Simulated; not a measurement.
**Slab bands of 1 layer of Tl on Ag(111)**

Aim: the slab bands of 1 layer of Tl on Ag(111), with their weight on the outer layers.

Calculated with an electronic-structure code; plane-wave DFT, LDA, built-in PAW, in the first sound run; inputs show where later runs differ.

Most raw output is cut from this account.

## Step 1: The structure

The cell holds 9 atoms: 8 Ag and 1 Tl. Its edges and angles: a = 2.892 Å, b = 2.892 Å, c = 36.891 Å, α = 90.0°, β = 90.0°, γ = 60.0°. Vacuum lies along c.

## Step 2: Relaxation

The structure is relaxed first, because levels and dipoles at a surface follow the positions of the outer atoms.

Input file input.yaml:

```yaml
crystal:
  lattice:
    - [2.8920667351, 0.0, 0.0]
    - [1.4460333675, 2.504603262, 0.0]
    - [0.0, 0.0, 36.8909008079]
  atoms:
    - { symbol: Ag, position: [0.3333333333, 0.3333333333, 0.2439625979] }
    - { symbol: Ag, position: [0.6666666667, 0.6666666667, 0.3079719484] }
    - { symbol: Ag, position: [0.0, 0.0, 0.371981299] }
    - { symbol: Ag, position: [0.3333333333, 0.3333333333, 0.4359906495] }
    - { symbol: Ag, position: [0.6666666667, 0.6666666667, 0.5] }
    - { symbol: Ag, position: [0.0, 0.0, 0.5640093505] }
    - { symbol: Ag, position: [0.3333333333, 0.3333333333, 0.628018701] }
    - { symbol: Ag, position: [0.6666666667, 0.6666666667, 0.6920280516] }
    - { symbol: Tl, position: [0.0, 0.0, 0.7560374021] }
kpoints:
  mp_grid: { grid: [18, 18, 1] }
hamiltonian:
  xc: lda
scf:
  occupations: { method: fermi_dirac, width: 0.1 }
  convergence: { dr2_threshold: 1.0e-08 }
efield:
  axis: 3
  dipole_correction: true
  ramp_position: 0.97
  ramp_width: 0.06
relax:
  f_tol: 0.01
  max_steps: 60
  constraints: [{ sites: [2, 3, 4, 5] }]
output:
  write_potential: true
  write_density: true
  volumetric_format: npy
```

Started as:

```console
> dft run input.yaml --threads 4 --pin off --max-ram 12288MiB --backend cpu --events-out ev --progress --plain --runs-dir out
```

It took 1.9 min on 4 threads of Arm Neoverse V1, shared host; peak memory 1.2 GiB; 7.6 min of CPU time.

The steps of the relaxation:

```
step  energy less that of the first step (eV)  largest force component (eV/Å)
   1                                   0.0000                          1.0817
   2                                  -0.1580                          0.2135
   3                                  -0.1736                          0.0525
   4                                  -0.1741                          0.0023
```

Forces are held to the 6 operations that the run works with; a distortion that breaks them can't arise in this run.

The atoms that moved most (Å):

```
atom     dx     dy      dz  length
 Ag1  0.000  0.000   0.232   0.232
 Ag8  0.000  0.000  -0.195   0.195
 Ag2  0.000  0.000   0.112   0.112
 Ag7  0.000  0.000  -0.103   0.103
 Tl9  0.000  0.000   0.067   0.067
```

This step gave:

* energy at zero smearing: -70810.5288 eV
* work function, upper face: 4.013 eV
* work function, lower face: 4.776 eV
* dipole along the normal: 0.03052 e·Å
* step between the vacuum levels: -0.7625 eV

The relaxation took 4 steps and lowered the energy by 0.17 eV; the largest force on the free atoms ends at 0.0023 eV/Å.

The work function of the upper face is 4.01 eV.

## Step 3: Bands and layer weights

Projections on the atoms tell how each level spreads over the atomic layers. In a slab this thin or layered, weight on the outer layers doesn't make a level a surface state.

Input file input.yaml:

```yaml
crystal:
  lattice:
    - [2.8920667351, 0.0, 0.0]
    - [1.4460333675, 2.504603262, 0.0]
    - [0.0, 0.0, 36.8909008079]
  atoms:
    - { symbol: Ag, position: [0.3333333333, 0.3333333333, 0.2502611156] }
    - { symbol: Ag, position: [0.6666666667, 0.6666666667, 0.3110127611] }
    - { symbol: Ag, position: [0.0, 0.0, 0.371981299] }
    - { symbol: Ag, position: [0.3333333333, 0.3333333333, 0.4359906495] }
    - { symbol: Ag, position: [0.6666666667, 0.6666666667, 0.5] }
    - { symbol: Ag, position: [0.0, 0.0, 0.5640093505] }
    - { symbol: Ag, position: [0.3333333333, 0.3333333333, 0.6252245699] }
    - { symbol: Ag, position: [0.6666666667, 0.6666666667, 0.6867286539] }
    - { symbol: Tl, position: [0.0, 0.0, 0.7578621359] }
kpoints:
  mp_grid: { grid: [18, 18, 1] }
  band_path:
    path: [[0, 0, 0], [0.5, 0, 0], [0.66666667, 0.33333333, 0], [0, 0, 0]]
    npoints: 24
hamiltonian:
  xc: lda
scf:
  occupations: { method: fermi_dirac, width: 0.05 }
  convergence: { dr2_threshold: 1.0e-09 }
efield:
  axis: 3
  dipole_correction: true
  ramp_position: 0.97
  ramp_width: 0.06
output:
  fatbands: true
  dos: { projected: true, e_range: [-8, 5] }
  write_potential: true
  write_density: true
  volumetric_format: npy
  elf: true
```

Run time: 1.9 min. Hardware: 4 threads; peak memory 1.7 GiB; 7.5 min of CPU time.

Numbers from this step:

```
energy at zero smearing        : -70810.5293 eV
work function, upper face      : 4.022 eV
work function, lower face      : 4.750 eV
dipole along the normal        : 0.02916 e·Å
step between the vacuum levels : -0.7286 eV
```

The density of states has structure finer than the step of the table below, so its rows give means over 0.25 eV, whole bins alone (the curve runs from -8 to 2 eV). Peaks (eV: height): -6.010: 26.9, -5.070: 26.6, -4.740: 31.7, -4.680: 35.4, -4.450: 29.0, -3.760: 28.0, -3.080: 33.0.

Density of states against energy, zero at the Fermi level; means over each step:

```
energy (eV)  density of states (states/eV a cell)
      -7.75                                 0.527
      -7.50                                 0.839
      -7.25                                 0.896
      -7.00                                  1.23
      -6.75                                  1.55
      -6.50                                  4.86
      -6.25                                  16.2
      -6.00                                  24.0
      -5.75                                  20.6
      -5.50                                  18.0
      -5.25                                  17.4
      -5.00                                  21.7
      -4.75                                  28.5
      -4.50                                  27.0
      -4.25                                  21.7
      -4.00                                  22.0
      -3.75                                  23.1
      -3.50                                  21.3
      -3.25                                  21.9
      -3.00                                  28.3
      -2.75                                  11.6
      -2.50                                  2.44
      -2.25                                  2.09
      -2.00                                  2.13
      -1.75                                  2.18
      -1.50                                  2.29
      -1.25                                  2.17
      -1.00                                  2.24
      -0.75                                  2.29
      -0.50                                  2.45
      -0.25                                  2.52
       0.00                                  2.69
       0.25                                  2.59
       0.50                                  2.91
       0.75                                  2.50
       1.00                                  2.41
       1.25                                  2.76
       1.50                                  2.93
       1.75                                  2.26
```

Projected DOS per atom over height of the atomic layer and energy from the Fermi level. Layers: Ag Ag Ag Ag Ag Ag Ag Ag Tl from below.

Ten even steps from '0' (0.01 states/eV) to '9' (3.73 states/eV), each cell a mean:
```
000000000
000000001
000000001
000000001
000000001
000000000
000000000
000000000
000000000
000000000
556555310
976777960
967787770
957777580
988999790
557666780
555666550
497677870
143113430
000000000
000000000
000000000
```
Columns: height of the atomic layer (Å) from 9.23 to 28.0 (not evenly spaced); rows upwards: energy from the Fermi level (eV) from -7.96 to 1.95.

Shares of the projected weight; 9 atomic layers. Electronic bands along the path, in eV, zero at the Fermi level:

```
  point  band 80  band 81  band 82  band 83  band 84  band 85  band 86  band 87
      Γ    -3.27    -3.03    -3.03    -2.91    -2.91    -2.37    -1.26    -0.05
halfway    -2.97    -2.84    -2.82    -1.97    -0.96     0.14     1.32     2.58
      M    -0.35     0.02     0.48     0.80     1.03     1.22     1.39     1.50
halfway     1.00     1.13     1.34     1.56     1.80     2.11     2.47     2.77
      K     0.67     3.08     3.08     3.08     3.28     3.29     3.30     3.63
halfway    -2.91    -2.85    -2.25    -1.40    -0.38     0.74     1.92     3.20
      Γ    -3.27    -3.03    -3.03    -2.91    -2.91    -2.37    -1.26    -0.05
```

Of the projections kept (top two layers, bottom two layers, interior), the largest for each band there; the rest of the weight can lie on other orbitals:

```
point              band 80        band 81        band 82        band 83        band 84                 band 85              band 86                 band 87
    Γ        interior 0.67  interior 0.64  interior 0.64  interior 0.62  interior 0.62           interior 0.42  top two layers 0.35  bottom two layers 0.53
    M  top two layers 0.50  interior 0.53  interior 0.73  interior 0.69  interior 0.60           interior 0.59        interior 0.59  bottom two layers 0.71
    K  top two layers 0.99  interior 0.63  interior 0.80  interior 0.82  interior 0.68  bottom two layers 0.61        interior 0.66           interior 0.63
    Γ        interior 0.67  interior 0.64  interior 0.64  interior 0.62  interior 0.62           interior 0.42  top two layers 0.35  bottom two layers 0.53
```

Surface states, by row:

```
point  level (eV from the Fermi level)  share on the top two layers  share on the bottom two layers
    K                           -2.123                        0.979                         1.01e-6
    K                           0.4867                       0.9998                               0
    K                           0.6677                       0.9877                               0
    M                           -2.679                     0.001444                          0.7711
    M                           -2.528                       0.8449                        0.003098
    M                           -0.347                       0.5038                          0.3493
    M                            1.504                       0.0398                          0.7074
```

ELF in the ca plane at fractional y = 0.000, with atoms of Ag and Tl within 0.2 Å of it. It is the smooth field of the valence electrons, not physical close to the nuclei.

Ten even steps from '0' (0.00) to '9' (0.83), each cell a mean:
```
22225787522222112222222430024443100000000000
22223565322222222222222343344442100000000000
32222232222233222233222234443321000000000000
43222222222343222344321222332211000000000000
32222222222343222233321233333221000000000000
22222444222222222222222344444432100000000000
22224676422222212222222341134443100000000000
22225898522222111222222430014443200000000000
```
Columns run along c (16.0 Å, from fractional 0.51 to 0.94 of the cell), rows up along a (2.9 Å). Atoms in or near the plane, at fractional coordinates: Ag at (0.56, 0.00), Tl at (0.76, 0.00).

Valence density in the ca plane at fractional y = 0.000, with atoms of Ag and Tl within 0.2 Å of it. It is the smooth field of the valence electrons, not physical close to the nuclei.

Values in e/Å³, 5 rows by 16 columns, each cell a mean:
```
 0  2  9  1  0  0  0  0  1  4  1  0  0  0  0  0
 0  0  1  0  1  0  1  0  0  1  0  0  0  0  0  0
 1  0  0  0  1  0  1  1  0  0  0  0  0  0  0  0
 0  1  2  0  0  0  0  0  0  2  0  0  0  0  0  0
 0  3 13  1  0  0  0  0  1  6  1  0  0  0  0  0
```
Columns run along c (16.0 Å, from fractional 0.51 to 0.94 of the cell), rows up along a (2.9 Å). Atoms in or near the plane, at fractional coordinates: Ag at (0.56, 0.00), Tl at (0.76, 0.00).

Electrostatic potential energy in the ca plane at fractional y = 0.000, with atoms of Ag and Tl within 0.2 Å of it. With pseudopotentials it is smooth inside the atoms' cores, unlike the true potential.

Ten even steps from '0' (-36 eV) to '9' (12 eV), each cell a mean:
```
99984101489999999999998610003899999999999999
89986434689888999988999741026899999999999999
68998777899767899866899876578999999999999999
57999999998655798755789988889999999999999999
57999888998756899766799987789999999999999999
78998545799878899877899863247999999999999999
99985212589999999999999720005899999999999999
99974000379999999999998500003899999999999999
```
Columns run along c (16.0 Å, from fractional 0.51 to 0.94 of the cell; values clipped at the 3rd and 97th percentile), rows up along a (2.9 Å). Atoms in or near the plane, at fractional coordinates: Ag at (0.56, 0.00), Tl at (0.76, 0.00).

The work function of the upper face is 4.02 eV.

## Step 4: With spin-orbit coupling

This step: plane-wave DFT, PBE, fully relativistic PAW with spin-orbit coupling.

Heavy atoms split their bands by spin-orbit coupling, so the bands are run again with fully relativistic files.

input.yaml, the sections that differ from step 3:

```yaml
hamiltonian:
  xc: pbe
  pseudopotentials: { kind: paw_fr }
magnetization:
  noncollinear: true
  spin_orbit: true
scf:
  occupations: { method: fermi_dirac, width: 0.05 }
  convergence: { dr2_threshold: 1.0e-08 }
output:
  fatbands: true
  write_potential: true
  write_density: true
  volumetric_format: npy
kpoints:
  mp_grid: { grid: [18, 18, 1] }
  band_path:
    path: [[0, 0, 0], [0.5, 0, 0], [0.66666667, 0.33333333, 0], [0, 0, 0]]
    npoints: 14
# crystal, efield: as in step 3
```

Elapsed: 12 min, on 4 threads; peak memory 5.8 GiB.

This step gave:

* energy at zero smearing: -72221.8555 eV
* work function, upper face: 3.755 eV
* work function, lower face: 4.336 eV
* dipole along the normal: 0.02324 e·Å
* step between the vacuum levels: -0.5806 eV

Shares of the projected weight; 9 atomic layers. Electronic bands along the path, in eV, zero at the Fermi level:

```
  point  band 163  band 164  band 165  band 166  band 167  band 168  band 169  band 170
      Γ     -3.09     -3.09     -2.99     -2.99     -2.88     -2.88     -2.35     -2.35
halfway     -2.82     -2.81     -1.97     -1.96     -0.96     -0.96      0.13      0.15
      M      0.48      0.48      0.81      0.81      1.04      1.04      1.23      1.23
halfway      1.34      1.35      1.56      1.57      1.81      1.82      2.12      2.13
      K      3.10      3.10      3.11      3.11      3.28      3.29      3.30      3.31
halfway     -2.26     -2.24     -1.41     -1.40     -0.38     -0.38      0.73      0.74
      Γ     -3.09     -3.09     -2.99     -2.99     -2.88     -2.88     -2.35     -2.35
```

Of the projections kept (top two layers, bottom two layers, interior), the largest for each band there; the rest of the weight can lie on other orbitals:

```
point       band 163       band 164       band 165       band 166       band 167       band 168                band 169       band 170
    Γ  interior 0.63  interior 0.63  interior 0.63  interior 0.63  interior 0.63  interior 0.63           interior 0.42  interior 0.42
    M  interior 0.73  interior 0.73  interior 0.68  interior 0.68  interior 0.60  interior 0.60           interior 0.58  interior 0.58
    K  interior 0.63  interior 0.78  interior 0.80  interior 0.83  interior 0.38  interior 0.70  bottom two layers 0.60  interior 0.43
    Γ  interior 0.63  interior 0.63  interior 0.63  interior 0.63  interior 0.63  interior 0.63           interior 0.42  interior 0.42
```

Surface states, by row:

```
point  level (eV from the Fermi level)  share on the top two layers  share on the bottom two layers
    K                           -1.932                       0.9867                               0
    K                           -1.928                       0.9849                               0
    K                          -0.0214                       0.9993                               0
    K                           0.1211                       0.9915                               0
    K                            0.933                       0.9999                               0
    K                            1.116                       0.9824                               0
    M                          -0.3502                       0.4841                          0.3581
    M                          -0.3502                       0.4841                          0.3581
    M                            1.522                       0.0456                          0.7027
    M                            1.522                       0.0456                          0.7027
```

The work function of the upper face is 3.75 eV.

## Step 5: Close to the zone centre

A Rashba splitting shows at small k, so a short path out of the zone centre is sampled finely.

Changes to input.yaml since step 4:

```diff
@@ -36,4 +36,2 @@
   mp_grid: { grid: [18, 18, 1] }
-  band_path:
-    path: [[0, 0, 0], [0.5, 0, 0], [0.66666667, 0.33333333, 0], [0, 0, 0]]
-    npoints: 14
+  band_path: { path: [[0, 0, 0], [0.1196, 0, 0]], npoints: 30 }
```

It took 11 min on 4 threads; peak memory 5.8 GiB; 43 min of CPU time.

Shares of the projected weight; 9 atomic layers. The electronic bands at the labelled points (eV, zero at the Fermi level):

```
  point  band 169  band 170  band 171  band 172  band 173  band 174  band 175  band 176
      Γ     -2.35     -2.35     -1.26     -1.26     -0.06     -0.06      2.55      2.55
halfway     -2.04     -2.03     -0.97     -0.97      0.15      0.17      2.62      2.63
    end     -1.44     -1.44     -0.36     -0.36      0.74      0.75      2.86      2.87
```

Of the projections kept (top two layers, bottom two layers, interior), the largest for each band there; the rest of the weight can lie on other orbitals:

```
point       band 169       band 170             band 171             band 172                band 173                band 174             band 175             band 176
    Γ  interior 0.42  interior 0.42  top two layers 0.35  top two layers 0.35  bottom two layers 0.53  bottom two layers 0.53  top two layers 0.72  top two layers 0.72
  end  interior 0.47  interior 0.47        interior 0.42        interior 0.42           interior 0.50           interior 0.49  top two layers 0.72  top two layers 0.70
```

The levels on this short path go into the next step.

## Step 6: Spin splitting

This step: plane-wave DFT, PBE, fully relativistic PAW with spin-orbit coupling; spin splitting near the zone centre.

Levels that meet at the zone centre are followed outwards; a split that grows in proportion to k gives the Rashba parameter as ΔE/2k.

This step gave:

- largest split over 2k that stays linear in k: 0.06499 eV Å

Groups of levels that meet at the zone centre and whose split, tested at two k, grows in proportion to k or stays under 1 meV; groups that fail this test are left out. Spin splitting, by row:

```
level at the first point (eV from the Fermi level)  states  split at k = 0.030 1/A (eV)  split over 2k (eV Å)
                                            -2.354       2                       0.0039               0.06499
                                            -1.256       2                      1.00e-4                     0
                                           -0.0646       2                       0.0036               0.05999
```

(Continued in part 2 of 2.)

[Logs are printed without paths, hosts, clocks, repeated set-up lines and the standing remarks that a program may print on its own settings, such as how far it seeks lower states.]

[Hosts, paths, dates, database ids (printed as entryN), source tags and the programs' standing remarks are cut or masked in the printed files.]

[Maps of the electrostatic potential energy from the program leave out the sawtooth potential of an applied field or a dipole correction, so their vacuum need not be flat; planar profiles and work functions include it.]
